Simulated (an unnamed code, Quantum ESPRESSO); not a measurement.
# Gauge factor of the direct gap in a hypothetical 1T-TiO₂ monolayer under biaxial strain

## What is wanted

A strain sensor or flexible optical element built on a semiconducting sheet needs to know how far the threshold for direct transitions moves per cent of strain. This memo finds that gauge factor for a 1T-TiO₂ monolayer and tests whether four computed strains predict a fifth, at −3 %, outside their range.

This monolayer is hypothetical: it was built on a structure type and relaxed, and it isn't known to exist free-standing. The gap $E_g$ is the smallest vertical gap among the points of the k mesh. In every run the in-plane lattice was scaled while the atomic heights were held at their unstrained values.

| quantity | symbol | value | unit | origin |
| --- | --- | --- | --- | --- |
| strain of the withheld run | $\epsilon^*$ | −3 | % | setting of the series |
| gap at −1.5 % (first fitted row) | $E_a$ | 2.995 | eV | computed [1] |
| gap at 3 % (last fitted row) | $E_b$ | 2.694 | eV | computed [1] |

[1] Computed: Quantum ESPRESSO 7.5, plane-wave DFT, PBE, GBRV ultrasoft pseudopotentials.

Fitted rows; u = ε less its mean, w = E_g less its mean; the sums of the last two columns are S_xx and S_xy (computed: Quantum ESPRESSO 7.5, plane-wave DFT, PBE, GBRV ultrasoft pseudopotentials):

| row | ε (%) | E_g (eV) | u | w | u² | u·w |
| --- | --- | --- | --- | --- | --- | --- |
| 1 | −1.5 | 2.995 | −2.25 | 0.1507 | 5.062 | −0.33908 |
| 2 | 0.0 | 2.894 | −0.75 | 0.0497 | 0.562 | −0.03728 |
| 3 | 1.5 | 2.794 | 0.75 | −0.0503 | 0.562 | −0.03773 |
| 4 | 3.0 | 2.694 | 2.25 | −0.1503 | 5.062 | −0.33818 |
| sum | 3.0 | 11.377 |  |  | 11.248 | −0.75227 |
| mean | 0.75 | 2.8443 |  |  |  |  |

## Three laws for the gap

To first order in the biaxial strain $\epsilon$, each of the two states that bound the gap moves by its own deformation potential. With $D$ the difference of the two,

$$E_g=E_0+D\epsilon .$$

The first rival has the same number of parameters. Hopping integrals and bonding–antibonding splittings fall as powers of the bond length. If the whole gap does so, and bond lengths scale with the lattice constant, then

$$E_g=E_0(1+\epsilon)^{-p}\simeq E_0\left[1-p\epsilon+\tfrac12p(p+1)\epsilon^2\right],$$

with $\epsilon$ as a fraction. The slope now fixes the curvature. The second rival, a parabola, leaves the curvature free; for equal strain steps its second differences are constant.

## Working

**Straight line.** Least squares gives the slope from the centred sums, and the line passes through the means:

$$D=\frac{S_{xy}}{S_{xx}}=\frac{-0.75227}{11.248}=-0.0669\ \text{eV per \%}=-66.9\ \text{meV per \%},$$

$$E_0=2.8443-(-0.0669)\times0.75=2.8945\ \text{eV}.$$

Per unit strain the slope is $D_1=100\times(-0.0669)=-6.69$ eV.

Residuals of the line, E_g less (intercept + slope × ε) (arithmetic):

| ε | E_g | line | residual |
| --- | --- | --- | --- |
| −1.5 | 2.995 | 2.9949 | 0.0002 |
| 0.0 | 2.894 | 2.8945 | −0.0005 |
| 1.5 | 2.794 | 2.7941 | −0.0001 |
| 3.0 | 2.694 | 2.6938 | 0.0002 |

The residuals, formed before the line's values were rounded, are no larger than the last printed digit of the gaps. The root of their summed squares over $n-2=2$ is $s=4.1\times10^{-4}$ eV. At $\epsilon^*=-3$ %,

$$E^*_{\rm lin}=2.8945+(-0.0669)\times(-3.000)=3.095\ \text{eV},$$

$$\sigma_{\rm pred}=4.1\times10^{-4}\sqrt{1+\tfrac14+\frac{(-3.750)^2}{11.248}}=6.5\times10^{-4}\ \text{eV}.$$

The last term under the root is the price of extrapolation: it carries the error of the slope out to the withheld strain.

**Power law.** The exponent is fixed by the first and last fitted rows, $E_a$ and $E_b$:

$$p=-\frac{\ln(2.694/2.995)}{\ln(1.03/0.985)}=2.37,$$

$$E^*_{\rm pow}=2.995\left(\frac{0.97}{0.985}\right)^{-2.37}=3.106\ \text{eV}.$$

**Parabola.** The mean second difference, taken towards compression, is

$$\bar\delta^2=\frac{(2.995-2.894)-(2.794-2.694)}{2}=5.0\times10^{-4}\ \text{eV}.$$

The next row is the last one plus the last step plus this constant:

$$E^*_{\rm par}=2.995+(2.995-2.894)+5.0\times10^{-4}=3.097\ \text{eV}.$$

The power law would require a second difference of $E_0p(p+1)(0.015)^2$, about 5 meV. The rows show half a millielectronvolt, which rounding of the gaps could produce by itself.

## The fundamental gap moves differently

Band edges from the vacuum level in the fitted rows, and both gaps (computed: Quantum ESPRESSO 7.5, plane-wave DFT, PBE, GBRV ultrasoft pseudopotentials):

| ε (%) | valence top (eV) | conduction bottom (eV) | fundamental gap (eV) | least direct gap (eV) |
| --- | --- | --- | --- | --- |
| −1.5 | −8.343 | −5.491 | 2.852 | 2.995 |
| 0 | −8.302 | −5.586 | 2.715 | 2.894 |
| 1.5 | −8.257 | −5.674 | 2.583 | 2.794 |
| 3 | −8.210 | −5.756 | 2.454 | 2.694 |

The fundamental gap is indirect throughout. Between −1.5 % and 3 % it falls by about 0.40 eV, against about 0.30 eV for the direct gap, so $D$ must not be used for the thermal or transport gap. Against the vacuum level the conduction edge falls by about 0.27 eV and the valence edge rises by about 0.13 eV. The successive falls of the fundamental gap shrink by roughly 4 meV from step to step, a much clearer curvature than that of the direct gap.

## Test at the withheld strain

| step | symbol | value | unit |
| --- | --- | --- | --- |
| slope of the gap | $D$ | −0.0669 | eV per % |
| gap at zero strain on the line | $E_0$ | 2.8945 | eV |
| scatter about the line | $s$ | 4.1×10⁻⁴ | eV |
| gauge factor of the gap | $D$ | −66.9 | meV per % |
| the same per unit strain | $D_1$ | −6.69 | eV |
| predicted gap, straight line | $E^*_{\rm lin}$ | 3.095 | eV |
| standard error of a prediction at the withheld row | $\sigma_{\rm pred}$ | 6.5×10⁻⁴ | eV |
| exponent of the power law through the first and last fitted rows | $p$ | 2.37 | – |
| predicted gap, power law | $E^*_{\rm pow}$ | 3.106 | eV |
| mean second difference of the four rows | $\bar\delta^2$ | 5.0×10⁻⁴ | eV |
| predicted gap, parabola: last row plus last step plus the second difference | $E^*_{\rm par}$ | 3.097 | eV |

| quantity | this estimate | held against | unit | estimate less reference |
| --- | --- | --- | --- | --- |
| least direct gap on the mesh at −3 %, parabola | 3.097 | 3.097 (a) | eV | 0 |
| least direct gap on the mesh at −3 %, straight line | 3.095 | 3.097 (a) | eV | −0.0020 |
| least direct gap on the mesh there, power law | 3.106 | 3.097 (a) | eV | +0.0090 |

(a) Full calculation of the withheld strain, by Quantum ESPRESSO 7.5, plane-wave DFT, PBE, GBRV ultrasoft pseudopotentials.

The reference is a full calculation at the same level and with the same fixed heights. It therefore tests the extrapolation, not the functional or the clamping.

The line is low by 2 meV, about three times $\sigma_{\rm pred}$, but that error rests on only two degrees of freedom. Rounding sets a plainer limit. The line's prediction weights the four gaps by 1, ½, 0 and −½, so their rounding can shift it by 1 meV; the last digits of the estimate and the reference can add another 1 meV. The line thus agrees with the reference, at the edge of what the digits resolve.

The parabola's exact hit is partly luck. Its weights are 5/2, −3/2, −½ and ½, which let rounding shift it by up to 2.5 meV. To the printed digits, the test cannot choose between line and parabola. The power law's excess of 9 meV is well outside rounding.

## Answer and its doubt

The gauge factor is −66.9 meV per % for the clamped sheet in PBE: tension narrows the direct gap. The four strains do predict the fifth: the straight line comes within 2 meV of the full calculation. The scatter of the fit leaves a doubt of only about 0.1 meV per %, but the physical doubt is much larger.

- **Thickness.** A real sheet changes its thickness under strain. Thinning under tension would undo part of the bond stretching and would probably weaken the response, though changed bond angles also act. Relaxing the heights at each strain would settle this, and it is the first calculation to add.
- **Functional.** PBE understates the gap itself. Its change with strain is sounder, but the slope carries an error too, which a comparison within PBE can't reveal. A hybrid-functional or quasiparticle calculation at two strains would test it.

Read to one more digit, the full calculations show that the direct gap does curve slightly upwards, though far less than the power law demands. An optical measurement would have to separate the exciton binding energy from the gap.

## What the result says of this sheet

The direct gap doesn't behave as one bonding–antibonding splitting that scales with the lattice constant. Part of the power law's failure comes from the clamped heights, because the Ti–O bonds are inclined and stretch less than the lattice. If a fraction $f$ of the squared bond length $d_0^2$ lies in the plane, then

$$d^2=d_0^2\left[1+f(2\epsilon+\epsilon^2)\right].$$

For a gap proportional to $d^{-q}$, with $p=qf$, expansion gives

$$E_g\simeq E_0\left[1-p\epsilon+\tfrac12p(p+2f-1)\epsilon^2\right].$$

A regular octahedron has $f=2/3$, which lowers the curvature by only about a fifth. The required second difference is still about 4 meV, so this cause is real but too small.

Adding a positive strain-independent part to the gap doesn't help either. The remaining part would need a larger exponent to keep the same slope, and would curve more. The near-linearity suggests instead that the gap is a difference of contributions whose curvatures largely cancel. A plausible pair, conjectured here, is the separation of oxygen p and titanium d levels, which opens the gap under compression, and the broadening of the bands, which closes it.

Measured cost (PBE, TiO2), on shared hosts:

| program | run | atoms | k-mesh | cutoff | hardware | wall time |
| --- | --- | --- | --- | --- | --- | --- |
| unnamed code | cell relaxation | 3 | 12×12×1 | 420 eV | 2 threads of Arm Neoverse V2 | 12 s |
